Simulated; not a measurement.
# TiSeS monolayer, Janus: a soft mode frozen in

Wanted: the energy along a soft mode of TiSeS monolayer, Janus and the structure at the end.

Main program and level: unnamed code; DFT PBEsol, scalar-relativistic, plane waves, PAW.

## 1. Set-up

The cell holds 3 atoms: 1 Ti, 1 S and 1 Se. Cell: a = 3.410 Å, b = 3.410 Å, c = 30.000 Å, α = 90.0°, β = 90.0°, γ = 120.0°. Vacuum lies along c.

## 2. The dispersion

The cell comes from relaxations at this level that are not shown. Stability and thermal properties need the whole zone. Linear response on a 6×6×1 q mesh gives force constants as far as a supercell of that size would.

File input.yaml:

```yaml
crystal:
  lattice:
    - [3.4100483429, 0.0, 0.0]
    - [-1.7050241714, 2.9531884931, 0.0]
    - [0.0, 0.0, 30.0]
  atoms:
    - { symbol: Ti, position: [0.0, 0.0, 0.3353172443] }
    - { symbol: S, position: [0.3333333333, 0.6666666667, 0.3801414236] }
    - { symbol: Se, position: [0.6666666667, 0.3333333333, 0.2812079988] }
  periodic: [true, true, false]
kpoints:
  mp_grid: { grid: [18, 18, 1] }
hamiltonian:
  xc: pbesol
scf:
  occupations: { method: methfessel_paxton, width: 0.15 }
output:
  eigenvalues: true
phonons:
  method: dfpt
  qmesh: [6, 6, 1]
  temperatures: { t_max: 1000, t_step: 50 }
  qpath:
    path:
      - [0.0, 0.0, 0.0]
      - [0.5, 0.0, 0.0]
      - [0.33333333, 0.33333333, 0.0]
      - [0.0, 0.0, 0.0]
    npoints: 10
```

Launch:

```sh
> dft run input.yaml --threads 8 --pin off --max-ram 14336MiB --backend cpu --events-out ev --progress --plain --runs-dir out
```

Numbers of over 12 decimals in the logs are rounded to 6 here.

The program printed:

```text
Engine: dft, aarch64-unknown-linux-gnu
Pseudopotentials: kind: paw
Pseudopotential: Ti, paw, valence charge 12, recommended cutoff 420 eV (normal), Ti.paw
Pseudopotential: S, paw, valence charge 6, recommended cutoff 420 eV (normal), S.paw
Pseudopotential: Se, paw, valence charge 16, recommended cutoff 420 eV (normal), Se.paw
Functional definition: PBEsol
  exchange = pbesol_x
  correlation = pbesol_c
Crystal: 3 atoms, lattice volume = 302.115 Å³
Basis set: ecut = 420 eV, 5909 PW (Γ), exchange–correlation on 48×48×432 points (8 copies of the dense FFT grid, shifted against one another)
Bands: 21, of which v1, the nominal top of the filled ones, is band 17 counted from 1 (16 counted from 0)
Symmetry: 6 space group operations
k-points: 37 of 324 (time reversal used)
Non-local potential: Ti, projectors of the file, l = 0: 3, l = 1: 2, l = 2: 3, l = 3: 1
Non-local potential: S, projectors of the file, l = 0: 2, l = 1: 2, l = 2: 2
Non-local potential: Se, projectors of the file, l = 0: 2, l = 1: 2, l = 2: 3, l = 3: 1
PAW form: soft (Blöchl's): semilocal exchange-correlation on the pseudo side does not see the compensation charge
PAW frozen core: Ti, regenerated for the run's functional, and the local potential with it (the file was generated under x = pbe(κ = 0.804, μ = 0.219515), c = pbe(β = 0.066725))
PAW frozen core: S, regenerated for the run's functional, and the local potential with it (the file was generated under x = pbe(κ = 0.804, μ = 0.219515), c = pbe(β = 0.066725))
PAW frozen core: Se, regenerated for the run's functional, and the local potential with it (the file was generated under x = pbe(κ = 0.804, μ = 0.219515), c = pbe(β = 0.066725))
PAW one-centre angular grid: Ti, 590 points (default); XC on 64 Gauss nodes
PAW one-centre angular grid: S, 110 points (default); XC on 64 Gauss nodes
PAW one-centre angular grid: Se, 590 points (default); XC on 64 Gauss nodes
Initial density: superposition of atomic densities (neutral atoms: chi_scale 0, normalization atom), corrected by the library's trained network
Initial wavefunctions: pseudopotential atomic-orbital guess
Functional: x = pbesol(κ = 0.804, μ = 0.123457), c = pbesol(β = 0.046)
SCF iter   1: F=—  HF=-8786.712240 eV  |F-HF|=—  |Δ(HF+E_count)|=         —  Δρ=3.06e-3  dr2=2.26e-1  ethr=1.77e-3  ⟨swp⟩=10.1  Hψ=5051  notcnv=0
preconditioner: auto → LDOS  [metal: Δε(μ)=0.051 eV  Ē_g=7.016 eV  σ=0.150 eV  W_gap=0.28  n_scr=18 (ndim 8)  ℏωp=8.5 eV  f_vac=0.774  D(μ)=0.87/eV (n_scr^D=6)  β→1.0]
SCF iter   2: F=—  HF=-8786.723450 eV  |F-HF|=—  |Δ(HF+E_count)|=   1.12e-2  S|Δr|=    0.00e0  Δρ=3.74e-3  dr2=3.98e-1  ethr=6.64e-4  ⟨swp⟩=2.4  Hψ=1441  notcnv=0
SCF iter   3: F=—  HF=-8786.692351 eV  |F-HF|=—  |Δ(HF+E_count)|=   3.11e-2  S|Δr|=    0.00e0  Δρ=6.91e-4  dr2=3.63e-3  ethr=6.64e-4  ⟨swp⟩=2.4  Hψ=1089  notcnv=0
SCF iter   4: F=—  HF=-8786.691756 eV  |F-HF|=—  |Δ(HF+E_count)|=   5.95e-4  S|Δr|=    0.00e0  Δρ=1.78e-4  dr2=8.36e-5  ethr=1.07e-5  ⟨swp⟩=3.0  Hψ=1383  notcnv=0
SCF iter   5: F=—  HF=-8786.691865 eV  |F-HF|=—  |Δ(HF+E_count)|=   1.08e-4  S|Δr|=    0.00e0  Δρ=4.04e-5  dr2=5.85e-6  ethr=2.46e-7  ⟨swp⟩=3.1  Hψ=1644  notcnv=0
SCF iter   6: F=—  HF=-8786.691862 eV  |F-HF|=—  |Δ(HF+E_count)|=   2.98e-6  S|Δr|=    0.00e0  Δρ=1.31e-5  dr2=6.61e-7  ethr=1.72e-8  ⟨swp⟩=3.0  Hψ=1731  notcnv=0
SCF iter   7: F=—  HF=-8786.691865 eV  |F-HF|=—  |Δ(HF+E_count)|=   3.51e-6  S|Δr|=    0.00e0  Δρ=3.41e-6  dr2=4.71e-8  ethr=1.95e-9  ⟨swp⟩=3.1  Hψ=1373  notcnv=0
SCF iter   8: F=—  HF=-8786.691865 eV  |F-HF|=—  |Δ(HF+E_count)|=   1.67e-7  S|Δr|=    0.00e0  Δρ=1.16e-6  dr2=4.85e-9  ethr=1.38e-10  ⟨swp⟩=3.2  Hψ=1522  notcnv=0
SCF iter   9: F=—  HF=-8786.691865 eV  |F-HF|=—  |Δ(HF+E_count)|=   3.87e-8  S|Δr|=    0.00e0  Δρ=3.32e-7  dr2=2.33e-10  ethr=1.43e-11  ⟨swp⟩=3.0  Hψ=1402  notcnv=0
SCF iter  10: F=—  HF=-8786.691865 eV  |F-HF|=—  |Δ(HF+E_count)|=   9.35e-9  S|Δr|=    0.00e0  Δρ=8.95e-8  dr2=2.47e-11  ethr=1.00e-12  ⟨swp⟩=3.5  Hψ=1547  notcnv=0
SCF iter  11: F=-8786.691865 eV  HF=-8786.691865 eV  |F-HF|=1.53e-10  |Δ(HF+E_count)|=  9.88e-10  S|Δr|=    0.00e0  Δρ=2.49e-8  dr2=4.70e-12  ethr=1.00e-12  ⟨swp⟩=11.8  Hψ=5189  notcnv=0
SCF 1 converged in 11 iterations: F = -8786.691865 eV  dr2 = 4.70e-12
  greatest PAW one-centre occupation: 1.000 electrons in one spin orbital (limit 2), on the Se atom at site 2 (counted from 0), in its partial waves of l = 2
phonons: the bands overlap, so this run is a metal and interpolates without the dipole-dipole term. If the crystal is really an insulator or semiconductor, its LO-TO splitting is missing
NSCF: frozen V_eff on 37 k-points
WARN: eigensolver did not converge in 37 slots of this pass, the one above among them; of largest residual over every band (k=19): 1 band(s) unlocked (lowest unlocked band 20, counted from 0; max residual 1.61e-2 eV among the unlocked bands, 1.61e-2 eV over every band); of lowest unlocked band (k=0): band 20
NSCF: frozen V_eff on 91 k-points
DFPT response loops at q = (0, 0, 0) (fractional): preconditioner auto → none (partly filled bands, converged f_vac=0.775); β = 0.50; Broyden in place of MSR1
NSCF: frozen V_eff on 342 k-points
DFPT response loops at q = (0, 0.166667, 0) (fractional): mixed as the last ones told, above
NSCF: frozen V_eff on 342 k-points
DFPT response loops at q = (0, 0.333333, 0) (fractional): mixed as the last ones told, above
NSCF: frozen V_eff on 182 k-points
DFPT response loops at q = (0, -0.5, 0) (fractional): mixed as the last ones told, above
NSCF: frozen V_eff on 648 k-points
DFPT response loops at q = (0.166667, 0.166667, 0) (fractional): mixed as the last ones told, above
NSCF: frozen V_eff on 648 k-points
DFPT response loops at q = (0.166667, 0.333333, 0) (fractional): mixed as the last ones told, above
NSCF: frozen V_eff on 342 k-points
DFPT response loops at q = (0.333333, 0.333333, 0) (fractional): mixed as the last ones told, above
SCF converged after 11 iterations
Stability not checked: this state was not tested for a lower state beside it, because cold or Methfessel-Paxton smearing, or corrected tetrahedra, fill the levels in a way that the test cannot read (fill_not_monotonic; see scf.lower_state_search)
Free energy (F): -8786.691865 eV
Harris-Foulkes:  -8786.691865 eV  (|F-HF|=1.53e-10)
Internal energy: -8786.692102 eV  (E = F + TS)
E sigma→0 (E₀):  -8786.691924 eV
Entropy (-TS):   0.000237 eV (0.079 meV/atom)
Fermi energy:    -5.422875 eV
--- Per-component energies (eV) ---
  E_band       = -1058.697644
  E_kinetic    = 498.162932
  E_local      = -66618.087613  (includes V_loc(G=0)·N_el)
  E_nonlocal   = -556.538307
  E_hartree    = 32940.875394
  E_xc         = -297.155224
  E_vxc        = -308.213739  (∫ρ·V_xc dr)
  E_paw        = -3473.364501  (= ΣΔE_a)
  E_vpaw       = 44.228713  (= ΣTr[D̂ρ^β])
  E_aug_tail   = -0.000461  (compensation charges beyond the density's cutoff)
  E_ewald      = 28718.205895
  E_core_change = 1.209784  (= ΣΔE_core)
  E_smearing   = 0.000237  (= −TS)
  E_closure    = -0.000000  (closes the sum)
  Σ components = -8786.691865   (vs F -8786.691865, Δ=0.00e0)
--- Band table (eV; the first three rows and the last of 37) ---
  k-point 0: bands = [... 13 lower, -8.1139, -7.1070, -4.9833, -4.9833, -4.9376, -4.9376, -4.4491, -1.7011]
  k-point 1: bands = [... 13 lower, -8.1040, -6.9846, -5.4894, -5.3347, -4.7877, -4.5976, -4.2976, -1.8922]
  k-point 2: bands = [... 13 lower, -8.0783, -6.7852, -6.2102, -5.6884, -4.8147, -4.2818, -4.0836, -2.2697]
  k-point 36: bands = [... 13 lower, -9.6069, -8.3084, -7.9614, -7.8250, -4.2370, -3.9445, -3.8454, -2.3742]
--- Phonons (Γ-DFPT): 6 representative perturbations + reference (Σ response iterations 35) ---
  ASR residual: 3.988e-5 → 0.000e0 eV/Å²; symmetrization residual: 1.062e-5 eV/Å²
  ASR residual per site (eV/Å²): 3.99e-5 1.35e-5 8.45e-6
  Γ frequencies (cm⁻¹): 0.00 0.00 0.00 121.69 121.69 227.90 227.90 245.52 370.77
--- Phonons (arbitrary-q DFPT): 7 irreducible q on the 6×6×1 mesh ---
  q = [0.0000, 0.0000, 0.0000] (star 1, of the zone-centre solve; hermiticity 1.42e-6, symmetrization 6.26e-11): -0.00 -0.00 0.00 121.69 121.69 227.90 227.90 245.52 370.77
  q = [0.0000, 0.1667, 0.0000] (star 6, 9 solved perturbations on 171 of 324 k-point pairs; hermiticity 1.07e-6, symmetrization 2.02e-9): 24.99 59.28 93.51 134.50 173.78 238.70 239.37 285.19 359.24
  q = [0.0000, 0.3333, 0.0000] (star 6, 9 solved perturbations on 171 of 324 k-point pairs; hermiticity 8.31e-7, symmetrization 2.88e-9): 75.40 91.42 116.43 152.22 209.32 230.83 233.45 301.83 352.65
  q = [0.0000, -0.5000, 0.0000] (star 3, 9 solved perturbations on 91 of 324 k-point pairs; hermiticity 1.44e-5, symmetrization 3.58e-6): -82.56 101.85 129.71 163.67 204.47 222.63 229.00 306.63 354.95
  q = [0.1667, 0.1667, 0.0000] (star 6, 6 solved perturbations in 1485 linear systems a pass and spin channel, the states on 324 of 324 k-point pairs; hermiticity 9.09e-7, symmetrization 2.17e-9): 60.31 96.10 140.60 160.78 206.48 229.94 258.64 313.00 347.91
  q = [0.1667, 0.3333, 0.0000] (star 12, 9 solved perturbations on 324 of 324 k-point pairs: no pair is spared here; hermiticity 6.47e-7, symmetrization 0.00e0): 92.98 131.14 159.93 181.59 207.89 227.19 274.85 303.87 347.13
  q = [0.3333, 0.3333, 0.0000] (star 2, 6 solved perturbations in 705 linear systems a pass and spin channel, the states on 171 of 324 k-point pairs; hermiticity 1.35e-6, symmetrization 7.50e-7): 97.43 147.79 160.96 204.36 207.54 224.23 300.15 302.97 334.47
  sum rule: each row above includes the acoustic sum rule's correction from the zone centre's row sums; it moved no ω² by more than (0.48 cm⁻¹)²
  mesh force constants: q→R imaginary residual 2.93e-18; ASR residual 3.988e-5 → 0.000e0 eV/Å²; symmetrization residual 7.105e-15 eV/Å²
  interpolated dispersion: 31 rows × 9 modes
  density of states and harmonic sums: on the 24×24×1 q-mesh, interpolated from the force constants of a 6×6×1 supercell (no non-analytic term)
  largest difference from the sums on the solved wave vectors: F 3.80e-2 eV, S 4.79e-5 and C_V 1.02e-5 eV/K
  zero-point energy: 0.111413 eV/cell   skipped modes (ω ≤ 0): 7, of them read as no rigid motion or as one in doubt: 4 (4.688e-2 modes/cell left out, lowest -82.56 cm⁻¹)   left out of the sums: 5.79e-3 of the cell's modes: C_V's classical limit lies that fraction below 3 k_B per atom; for a crystal, a wire or a layer, F and S can be off by more, and a phonons.interpolated_qmesh denser along its periods is the remedy for the sampling
```

Elapsed: 20 min, on 8 threads of Arm Neoverse V1, shared host; peak memory 4.6 GiB; 2.6 h of CPU time.

This step gave:

* gap on the k-mesh: 0 eV
* sum-rule residual before enforcement: 3.99e-5 eV/Å²
* lowest frequency on the path: -82.56 cm⁻¹
* point group: 3m
* highest frequency on the path or at a solved wavevector: 370.8 cm⁻¹
* area per atom: 3.357 Å²
* highest optical mode at the zone centre (no LO-TO term): 370.8 cm⁻¹
* lowest optical zone-centre mode: 121.7 cm⁻¹
* lowest mode on the q mesh (acoustic modes at Γ apart): -82.56 cm⁻¹

Frequencies (cm⁻¹) solved at each irreducible wavevector; negative means imaginary. Frequencies by wavevector, by row:

```csv
q in reciprocal lattice units,star,mode 1,mode 2,mode 3,mode 4,mode 5,mode 6,mode 7,mode 8,mode 9
0 0 0,1,0,0,0,121.7,121.7,227.9,227.9,245.5,370.8
0 0.1667 0,6,25,59.3,93.5,134.5,173.8,238.7,239.4,285.2,359.2
0 0.3333 0,6,75.4,91.4,116.4,152.2,209.3,230.8,233.4,301.8,352.6
0 -0.5 0,3,-82.6,101.8,129.7,163.7,204.5,222.6,229,306.6,354.9
0.1667 0.1667 0,6,60.3,96.1,140.6,160.8,206.5,229.9,258.6,313,347.9
0.1667 0.3333 0,12,93,131.1,159.9,181.6,207.9,227.2,274.9,303.9,347.1
0.3333 0.3333 0,2,97.4,147.8,161,204.4,207.5,224.2,300.1,303,334.5
```

Interpolated from a 6×6×1 q mesh. Phonon branches along the path, in cm⁻¹:

```csv
point,branch 1,branch 2,branch 3,branch 4,branch 5,branch 6,branch 7,branch 8,branch 9
Γ,0,0,0,122,122,228,228,246,371
halfway,50,82,126,131,197,236,238,305,353
M,-83,102,130,164,204,223,229,307,355
halfway,98,136,160,184,203,226,272,303,345
K,97,148,161,204,208,224,300,303,334
halfway,60,96,141,161,206,230,259,313,348
Γ,0,0,0,122,122,228,228,246,371
```

The phonon branches as a text plot (rows in cm⁻¹):

```
    361 |***********************                      ***********
    342 |                       **********************
    324 |
    305 |       *****************************************
    286 |     **                    **       *****       **
    267 |                          *              ****     **
    248 |*********              ***                   ***********
    229 |********************************************************
    210 |           **********************************
    191 |       ****               ***     *******    ***
    172 |     **          *********               **     **
    154 |   **        ****        ***********************  **
    135 | ************    ************       *****  **   *******
    116 |***    **  ******      **                **  ***    ****
     97 |           **  ***********************     **   **
     78 |     **  **  **                       *****  ***  **
     59 |   **********         *                    **   **
     40 | ****  **      **                            ***  *****
     21 | **  **                                         *******
      2 |*****                                               ****
    -16 |
    -35 |
    -54 |                     *
    -73 |                 ****
         Γ                   M           K                      Γ
```

Symmetry leaves 7 wavevectors to solve. The lowest mode among them, the acoustic zeros apart, lies at q = (0, -0.5, 0) and is imaginary, 82.6i cm⁻¹, so the energy falls along it.

## 3. The mode frozen in, largest atomic shift 0 Å

The mode followed lies at q = (0, -0.5, 0) with frequency 82.6i cm⁻¹, the softest among the wavevectors solved. At small amplitude the distorted cell has space group no. 7 by a symmetry search on the positions. The undistorted cell that holds it gives the zero of energy on the same k mesh.

System of this step: TiSeS monolayer, Janus. The cell holds 6 atoms: 2 Ti, 2 S and 2 Se. Cell: a = 3.410 Å, b = 5.906 Å, c = 30.000 Å, α = 90.0°, β = 90.0°, γ = 90.0°. It derives from TiSeS. Vacuum lies along c.

File input.yaml:

```yaml
crystal:
  lattice:
    - [3.4100483429, 0.0, 0.0]
    - [0.0, 5.9063769861, 0.0]
    - [0.0, 0.0, 30.0]
  atoms:
    - { symbol: Ti, position: [0.0, 0.0, 0.3353172443] }
    - { symbol: Ti, position: [0.5, 0.5, 0.3353172443] }
    - { symbol: S, position: [0.0, 0.3333333333, 0.3801414236] }
    - { symbol: S, position: [0.5, 0.8333333333, 0.3801414236] }
    - { symbol: Se, position: [0.5, 0.1666666667, 0.2812079988] }
    - { symbol: Se, position: [0.0, 0.6666666667, 0.2812079988] }
  periodic: [true, true, false]
kpoints:
  mp_grid: { grid: [10, 6, 1] }
hamiltonian:
  xc: pbesol
scf:
  occupations: { method: methfessel_paxton, width: 0.15 }
output:
  forces: true
  stress: true
  eigenvalues: true
```

The program printed:

```text
[...]
Crystal: 6 atoms, lattice volume = 604.231 Å³
Basis set: ecut = 420 eV, 11829 PW (Γ), exchange–correlation on 48×80×432 points (8 copies of the dense FFT grid, shifted against one another)
Bands: 41, of which v1, the nominal top of the filled ones, is band 34 counted from 1 (33 counted from 0)
Symmetry: 4 space group operations
[...]
k-points: 24 of 60 (time reversal used)
[...]
k-point 0: bands = [... 30 lower, -7.1027, -6.5116, -5.4756, -4.9828, -4.9817, -4.9322, -4.9321, -4.4495, ... 3 higher]
  k-point 1: bands = [... 30 lower, -6.8743, -6.5087, -5.8330, -5.5122, -5.4336, -4.7882, -4.4293, -4.1831, ... 3 higher]
  k-point 2: bands = [... 30 lower, -7.0370, -6.5557, -6.4704, -5.9915, -5.3190, -4.9054, -4.0444, -3.9392, ... 3 higher]
  k-point 23: bands = [... 30 lower, -7.4788, -7.4788, -6.5117, -6.5117, -5.4772, -5.4772, -3.9047, -3.9047, ... 3 higher]
[key lines of the parts left out:]
SCF converged after 8 iterations
Free energy (F): -17573.388646 eV
Fermi energy:    -5.454408 eV
P = ½ c Tr σ = 0.0662 N/m
```

Wall time 7.2 s (8 threads); peak memory 1.6 GiB.

This step gave:

```
energy from the undistorted cell : 0 meV/atom
```

## 4. The mode frozen in, largest atomic shift 0.04 Å

The atoms are moved along the unstable eigenvector, the largest shift by 0.04 Å, with the cell fixed.

input.yaml, the sections that differ from step 3:

```yaml
crystal:
  lattice:
    - [3.4100483429, 0.0, 0.0]
    - [0.0, 5.9063769861, 0.0]
    - [0.0, 0.0, 30.0]
  atoms:
    - { symbol: Ti, position: [0.011730039, 0.0, 0.3353172443] }
    - { symbol: Ti, position: [0.488269961, 0.5, 0.3353172443] }
    - { symbol: S, position: [0.0025663404, 0.3333333333, 0.3801414236] }
    - { symbol: S, position: [0.4974336596, 0.8333333333, 0.3801414236] }
    - { symbol: Se, position: [0.4940224845, 0.1666666667, 0.2812079988] }
    - { symbol: Se, position: [0.0059775155, 0.6666666667, 0.2812079988] }
  periodic: [true, true, false]
# kpoints, hamiltonian, scf, output: as in step 3
```

The program printed:

```text
[...]
Crystal: 6 atoms, lattice volume = 604.231 Å³
Basis set: ecut = 420 eV, 11829 PW (Γ), exchange–correlation on 48×80×432 points (8 copies of the dense FFT grid, shifted against one another)
Bands: 41, of which v1, the nominal top of the filled ones, is band 34 counted from 1 (33 counted from 0)
Symmetry: 2 space group operations
[...]
k-points: 24 of 60 (time reversal used)
[...]
k-point 0: bands = [... 30 lower, -7.1090, -6.5245, -5.5354, -4.9789, -4.9644, -4.9370, -4.8674, -4.4428, ... 3 higher]
  k-point 1: bands = [... 30 lower, -6.8842, -6.5186, -5.8338, -5.6242, -5.3292, -4.7630, -4.4142, -4.1956, ... 3 higher]
  k-point 2: bands = [... 30 lower, -7.0354, -6.5811, -6.4620, -6.0197, -5.2872, -4.8788, -4.0483, -3.9830, ... 3 higher]
  k-point 23: bands = [... 30 lower, -7.4815, -7.4815, -6.5171, -6.5171, -5.4753, -5.4753, -3.8981, -3.8981, ... 3 higher]
[key lines of the parts left out:]
SCF converged after 8 iterations
Free energy (F): -17573.388500 eV
Fermi energy:    -5.451184 eV
P = ½ c Tr σ = 0.0983 N/m
```

The job ended after 7.3 s (8 threads; peak memory 1.6 GiB).

Numbers from this step:

| Item | Value |
| --- | --- |
| energy from the undistorted cell | -0.125 meV/atom |

The energy, extrapolated to zero smearing, is -0.12 meV/atom against the undistorted cell.

## 5. Energy along the mode, all amplitudes (two of the runs are shown above)

An imaginary frequency means negative curvature, so the energy should fall and then rise again as anharmonic terms take over.

This step gave:

```
depth at the lowest point sampled  : 0.125 meV/atom
largest atomic shift at that point : 0.04 Å
```

Table of energy from the parent by largest atomic shift:

```csv
largest atomic shift (Å),energy from the parent (meV/atom)
0.0000,0
0.0400,-0.125
0.0800,2.12
0.1400,15.4
```

Displacement at unit largest shift by atom:

```csv
atom,x (Å),y (Å),z (Å),size
Ti1,1.00,0.00,0.00,1.00
Ti2,-1.00,0.00,0.00,1.00
S3,0.22,0.00,0.00,0.22
S4,-0.22,0.00,0.00,0.22
Se5,-0.51,0.00,0.00,0.51
Se6,0.51,0.00,0.00,0.51
```

The lowest of the steps tried is at 0.04 Å, 0.125 meV/atom below the parent; the bottom of the well need not coincide with a step.

(Continued in part 2 of 3.)

[Logs are printed without paths, hosts, clocks, repeated set-up lines and the standing remarks that a program may print on its own settings, such as how far it seeks lower states.]

[Hosts, paths, dates, database ids (printed as entryN), source tags and the programs' standing remarks are cut or masked in the printed files.]
